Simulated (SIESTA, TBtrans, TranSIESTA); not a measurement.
# Green-function transport: K chain with one bond drawn out by 1.4 Å, part 4 of 4

Wanted: T(E) and the current-voltage curve of K chain with one bond drawn out by 1.4 Å. The current runs along the third cell vector; the first and last atoms are layers of the leads.

SIESTA 5.4.2, TranSIESTA 5.4.2 and TBtrans 5.4.2; PBE, numerical atomic orbitals (DZP), PseudoDojo norm-conserving files converted to PSML; Green functions with half-infinite leads (the session's first sound run).

So far, transmission at the Fermi level: step 4 (T(E) at 0 V) 0.831; step 6 (bias 0.1 V) 0.830; step 8 (bias 0.2 V) 0.827; step 10 (bias 0.4 V) 0.813.

### Step 13. Transmission and current under bias, bias 0.7 V

This step: PBE, numerical atomic orbitals (DZP), PseudoDojo norm-conserving files converted to PSML; open system by non-equilibrium Green functions (TBtrans 5.4.2).

Contents of TBT.fdf:

```
TS.Voltage 0.7 eV
%block TBT.k
  1 0 0 0.0
  0 1 0 0.0
  0 0 1 0.0
%endblock TBT.k
%block TBT.Contour.line
  from -2.0125 eV to 2.0125 eV
  delta 0.025 eV
  method mid-rule
%endblock TBT.Contour.line
TBT.T.Bulk true
TBT.DOS.Gf true
TBT.T.Eig 3
TBT.Elecs.Eta 0.0001 eV
TBT.DOS.A true
TBT.Current.Orb true
%include DEV.fdf
```

Started as:

```console
> OMP_NUM_THREADS=1 mpirun -n 2 tbtrans TBT.fdf > main.tbt0.7.out
```

What it wrote:

```text
[set-up: chosen lines alone; mixer, timer, moment and ruler lines and repeats of a warning are left out throughout]
                           *  WELCOME TO TBtrans  *
reinit: Reading from file TBT.fdf
reinit: System Label: DEV
tbt: Number of transport k-points = 1
tbt: Electronic temperature (reference)             =  300.0000 K
tbt: Voltage                                        =    0.7000 Volts
tbt:           >> Electrodes <<
tbt: >> Left
tbt:   Chemical shift                               =    0.350000 eV
tbt:   Electronic temperature                       =  300.000000 K
[...]
tbt:   Chemical shift                               =   -0.350000 eV
tbt:   Electronic temperature                       =  300.000000 K
tbt:   Electrode self-energy imaginary Eta          =  0.1000E-03 eV
ts:              >> TBtrans contour <<
 Left principal cell is perfect!
 Right principal cell is perfect!
Region (4): [A]-device
  [ 3 -- 6 ]
  [ 1 -- 2 ]
  [ 3 -- 4 ]
  [ 7 -- 8 ]
  [ 5 -- 6 ]
Region (3): [TRI] device region
tbt: [memory] sum of electrode and sparse: 157.211 kB
tbt: Estimated file size of DEV.TBT.nc: 1.061 MB
[...]
Currents (ensure entire Fermi function window):
Left -> Right, V [V] / I [A]: 0.700000     V / 0.182689E-04 A
Left -> Right, V [V] / P [W]: 0.700000     V / -.496988E-05 W
```

It took 0.65 s on 2 MPI ranks of Arm Neoverse V2, shared host; peak memory 0.2 GiB.

One spin; bias 0.7 V; set to 0 where a lead has no channel. Transmission against energy, zero at the mean Fermi level:

energy (eV), transmission and a bar:
```
   -2.000       0.00 
   -1.900       0.00 
   -1.800       0.00 
   -1.700       0.00 
   -1.600       0.00 
   -1.500       0.00 
   -1.400       0.00 
   -1.300       0.00 
   -1.200       0.00 
   -1.100       0.00 
   -1.000       0.00 
   -0.900       0.00 
   -0.800       0.00 
   -0.700       0.00 
   -0.600       0.00 
   -0.500       0.00 
   -0.400       0.00 
   -0.300       0.00 
   -0.200       0.49 ###########
   -0.100       0.64 ###############
    0.000       0.78 ##################
    0.100       0.87 ####################
    0.200       0.92 #####################
    0.300       0.92 #####################
    0.400       0.91 #####################
    0.500       0.90 #####################
    0.600       0.90 #####################
    0.700       0.91 #####################
    0.800       0.93 #####################
    0.900       0.95 ######################
    1.000       0.97 ######################
    1.100       0.98 #######################
    1.200       0.94 ######################
    1.300       0.00 
    1.400       0.00 
    1.500       0.00 
    1.600       0.00 
    1.700       0.24 #####
    1.800       0.82 ###################
    1.900       1.07 #########################
    1.925       1.30 ##############################
    2.000       0.79 ##################
```

The current is 36.5 μA for both spins, so I/V is 0.674 G0. TBtrans prints one spin, half of that. By hand: Landauer's sum over the window from -0.35 to 0.35 eV: T at five even points is 0, 0.530, 0.778, 0.909, 0.912, Simpson's rule gives a mean of 0.685, and I ≈ 77.48 µS × 0.685 × 0.7 V = 37.2 μA, with sharp Fermi edges.

### Step 14. The series together

The runs compared:

| bias (V) | current (A, both spins) |
| --- | --- |
| 0.1 | 6.42e-6 |
| 0.2 | 1.28e-5 |
| 0.4 | 2.50e-5 |
| 0.7 | 3.65e-5 |

The runs together. Transmission against energy, zero at the mean Fermi level:

| energy (eV) | 0.1 | 0.2 | 0.4 | 0.7 |
| --- | --- | --- | --- | --- |
| -2.000 | 0 | 0 | 0 | 0 |
| -1.800 | 0 | 0 | 0 | 0 |
| -1.600 | 0 | 0 | 0 | 0 |
| -1.400 | 0 | 0 | 0 | 0 |
| -1.200 | 0 | 0 | 0 | 0 |
| -1.000 | 0 | 0 | 0 | 0 |
| -0.800 | 0 | 0 | 0 | 0 |
| -0.600 | 0 | 0 | 0 | 0 |
| -0.400 | 0.572 | 0.583 | 0.578 | 0 |
| -0.200 | 0.764 | 0.758 | 0.723 | 0.488 |
| 0.000 | 0.830 | 0.827 | 0.813 | 0.778 |
| 0.200 | 0.854 | 0.857 | 0.868 | 0.915 |
| 0.400 | 0.873 | 0.876 | 0.887 | 0.907 |
| 0.600 | 0.900 | 0.902 | 0.906 | 0.902 |
| 0.800 | 0.937 | 0.937 | 0.937 | 0.928 |
| 1.000 | 0.973 | 0.973 | 0.971 | 0.966 |
| 1.100 | 0.988 | 0.988 | 0.986 | 0.980 |
| 1.200 | 0.998 | 0.997 | 0.994 | 0.940 |
| 1.250 | 1.000 | 0.999 | 0.991 | 0.698 |
| 1.400 | 0.975 | 0.959 | 0.659 | 6.3e-4 |
| 1.600 | 0.353 | 6.7e-4 | 4.5e-4 | 5.8e-4 |
| 1.650 | 0.799 | 1.56 | 5.6e-4 | 9.3e-4 |
| 1.800 | 1.18 | 1.19 | 1.12 | 0.822 |
| 1.925 | 1.31 | 1.29 | 1.20 | 1.30 |
| 2.000 | 1.34 | 1.32 | 1.22 | 0.786 |

### Step 15. Current against voltage

This step: PBE, numerical atomic orbitals (DZP), PseudoDojo norm-conserving files converted to PSML; open system by non-equilibrium Green functions (SIESTA post-processed).

The currents of all voltages are gathered, beside the estimate that a fixed zero-bias T(E) would give.

Table of current through one cell, both spins by bias:

| bias (V) | self-consistent (μA) | from the zero-bias transmission (μA) |
| --- | --- | --- |
| 0.000 | 0 | 0 |
| 0.100 | 6.42 | 6.42 |
| 0.200 | 12.8 | 12.8 |
| 0.400 | 25.0 | 25.5 |
| 0.700 | 36.5 | 43.7 |

### Step 16. Self-consistent junction, 0 V

This step: PBE, numerical atomic orbitals (DZP), PseudoDojo norm-conserving files converted to PSML; open system by non-equilibrium Green functions (TranSIESTA 5.4.2).

Changed here: weight 0.7, history 1.

Contents of DEV.fdf:

```
SystemLabel DEV
NumberOfAtoms 8
NumberOfSpecies 1
%block ChemicalSpeciesLabel
  1 19 K
%endblock ChemicalSpeciesLabel
LatticeConstant 1.0 Ang
%block LatticeVectors
  9.000000 0.000000 0.000000
  0.000000 9.000000 0.000000
  0.000000 0.000000 34.200000
%endblock LatticeVectors
AtomicCoordinatesFormat Ang
%block AtomicCoordinatesAndAtomicSpecies
  4.500000 4.500000 2.050000 1
  4.500000 4.500000 6.150000 1
  4.500000 4.500000 10.250000 1
  4.500000 4.500000 14.350000 1
  4.500000 4.500000 19.850000 1
  4.500000 4.500000 23.950000 1
  4.500000 4.500000 28.050000 1
  4.500000 4.500000 32.150000 1
%endblock AtomicCoordinatesAndAtomicSpecies
XC.Functional GGA
XC.Authors PBE
PAO.BasisSize DZP
PAO.EnergyShift 0.01 Ry
PAO.SplitNorm 0.15
Mesh.Cutoff 300 Ry
ElectronicTemperature 300 K
Spin non-polarized
MaxSCFIterations 60
SCF.MustConverge true
SCF.DM.Tolerance 0.002
SCF.H.Tolerance 0.03 eV
TS.SCF.DM.Tolerance 0.0001
TS.SCF.H.Tolerance 2.205e-04 Ry
SCF.Mixer.Method Pulay
SCF.Mixer.Weight 0.7
SCF.Mixer.History 1
WriteMullikenPop 1
%block kgrid.MonkhorstPack
  1 0 0 0.0
  0 1 0 0.0
  0 0 5 0.0
%endblock kgrid.MonkhorstPack
%block TS.Elecs
  Left
  Right
%endblock TS.Elecs
%block TS.Elec.Left
  HS ELEC.TSHS
  DM-init bulk
  chemical-potential Left
  semi-inf-direction -A3
  electrode-position 1
  bulk true
  Eta 0.0001 eV
  Out-of-core true
  tbt.Out-of-core false
%endblock TS.Elec.Left
%block TS.Elec.Right
  HS ELEC.TSHS
  DM-init bulk
  chemical-potential Right
  semi-inf-direction +A3
  electrode-position end -1
  bulk true
  Eta 0.0001 eV
  Out-of-core true
  tbt.Out-of-core false
%endblock TS.Elec.Right
%block TS.ChemPots
  Left
  Right
%endblock TS.ChemPots
%block TS.ChemPot.Left
  mu V/2
  contour.eq
    begin
      C-Left
      T-Left
    end
%endblock TS.ChemPot.Left
%block TS.Contour.C-Left
  part circle
  from -60.0 eV + V/2 to -10 kT + V/2
  points 40
  method g-legendre
%endblock TS.Contour.C-Left
%block TS.Contour.T-Left
  part tail
  from prev to inf
  points 10
  method g-fermi
%endblock TS.Contour.T-Left
%block TS.ChemPot.Right
  mu -V/2
  contour.eq
    begin
      C-Right
      T-Right
    end
%endblock TS.ChemPot.Right
%block TS.Contour.C-Right
  part circle
  from -60.0 eV - V/2 to -10 kT - V/2
  points 40
  method g-legendre
%endblock TS.Contour.C-Right
%block TS.Contour.T-Right
  part tail
  from prev to inf
  points 10
  method g-fermi
%endblock TS.Contour.T-Right
TS.Elecs.Neglect.Principal true
TS.Contours.Eq.Pole 2.5 eV
%block TS.Contours.nEq
  neq
%endblock TS.Contours.nEq
%block TS.Contour.nEq.neq
  part line
  from -|V|/2 - 5 kT to |V|/2 + 5 kT
  delta 0.02 eV
  method mid-rule
%endblock TS.Contour.nEq.neq
SaveElectrostaticPotential true
DM.UseSaveDM true
SolutionMethod transiesta
TS.Voltage 0 eV
TS.SCF.dQ.Converge false
TS.Contours.nEq.Eta 0.005 eV
```

Started as:

```console
> OMP_NUM_THREADS=1 mpirun -n 2 siesta DEV.fdf > main.v0.scf0.out
```

What it wrote:

```text
[set-up: chosen lines alone; mixer, timer, moment and ruler lines and repeats of a warning are left out throughout]
                           *  WELCOME TO SIESTA  *
reinit: Reading from file DEV.fdf
reinit: System Label: DEV
Semicore shell(s) with  8 electrons included in the valence for K
# WARNING: This information might be incomplete!
siesta: System type = bulk
initatomlists: Number of atoms, orbitals, and projectors:      8    72   144
redata: Spin configuration                          = none
redata: Mesh Cutoff                                 =   300.0000 Ry
redata: Max. number of SCF Iter                     =       60
Total number of electrons:    72.000000
siesta: k-grid: Number of k-points = 3
ts: Voltage                                         =    0.0000 Volts
ts: Electronic temperature                          =  300.000000 K
ts: Solution method                                 =    BTD
ts:           >> Electrodes <<
ts: >> Left
ts:   Semi-infinite direction for electrode         = negative wrt. E3
ts:   Chemical shift                                =    0.000000 eV
ts:   Electronic temperature                        =  300.000000 K
ts:   Bulk H, S in electrode region                 =    T
ts: >> Right
ts:   Semi-infinite direction for electrode         = positive wrt. E3
ts:   Chemical shift                                =    0.000000 eV
ts:   Electronic temperature                        =  300.000000 K
ts:   Bulk H, S in electrode region                 =    T
ts:            >> Residual contour <<
ts:    Number of poles                              =   16
ts:          >> Equilibrium contour <<
 Left principal cell is perfect!
 Right principal cell is perfect!
Attempting to read DM, EDM from TSDE file... Failed...
Attempting to read DM from file... Failed...
transiesta: Initialization run using siesta
InitMesh: MESH = 96 x 96 x 360 = 3317760
InitMesh: Mesh cutoff (required, used) =   300.000   306.235 Ry
[...]
iscf     Eharris(eV)        E_KS(eV)     FreeEng(eV)     dDmax    Ef(eV) dHmax(eV)
   scf:    1    -6536.685526    -6531.966995    -6531.976173  0.796091 -2.133384  2.710752
   scf:    2    -6522.200206    -6528.963770    -6528.979715  0.311757 -2.541204  9.958198
   scf:    3    -6523.299301    -6530.539486    -6530.554556  0.502645 -2.012358  7.627011
   scf:    4    -6532.162039    -6531.555510    -6531.563418  0.109391 -2.250020  4.154494
   scf:    5    -6501.135723    -6523.045955    -6523.064657  0.735817 -2.375474 14.904072
[... further lines left out ...]
   scf:   56    17803.153474     -174.140834     -174.140836 24.937246-24.163411338.082849
   scf:   57    -4200.159176    -5569.803571    -5569.875251 24.765631  2.126306241.250202
   scf:   58     9502.439785    -1822.006647    -1822.006647 23.880177-47.976585381.778102
   scf:   59     1682.976007    -4471.372021    -4471.459734 23.886241-13.378808197.135644
   scf:   60    11070.677950    -1668.872582    -1668.872582 24.791257 -1.686195384.049687
SCF_NOT_CONV: SCF did not converge in maximum number of steps (required).
[...]
Stopping Program from Node:    0
```

Run time: 99 s. Hardware: 2 MPI ranks; peak memory 0.84 GiB.

The run stopped without converging, so none of its numbers is a property of the system.

The fault put into the input: mixing far too strong (weight = 0.7 and history = 1).

Each new potential overshoots, so charge sloshes through the junction; a weight near 0.05 to 0.1 with Pulay or Broyden history mends it.

### Step 17. What came out

- conductance, first run: 0.829 G₀
- current at 0.7 V, first run: 36.5 μA

What this shows: The junction conducts 0.829 G0 at zero bias and carries 36.5 μA at 0.7 V. The junction passes 83 % of what the lead's channels allow. At 0.7 V the self-consistent current is 0.84 times what the zero-bias transmission gives. The geometry stands as built, unrelaxed. The leads are evenly spaced chains of single atoms, an idealisation: real ones can dimerise or buckle, and some carry moments.

[Logs are printed without paths, hosts, clocks, repeated set-up lines and the standing remarks that a program may print on its own settings, such as how far it seeks lower states.]

[Hosts, paths, dates, database ids (printed as entryN), source tags and the programs' standing remarks are cut or masked in the printed files.]

[The hand estimate by Mott's formula is printed only where it lies within 25 % of the full integral.]
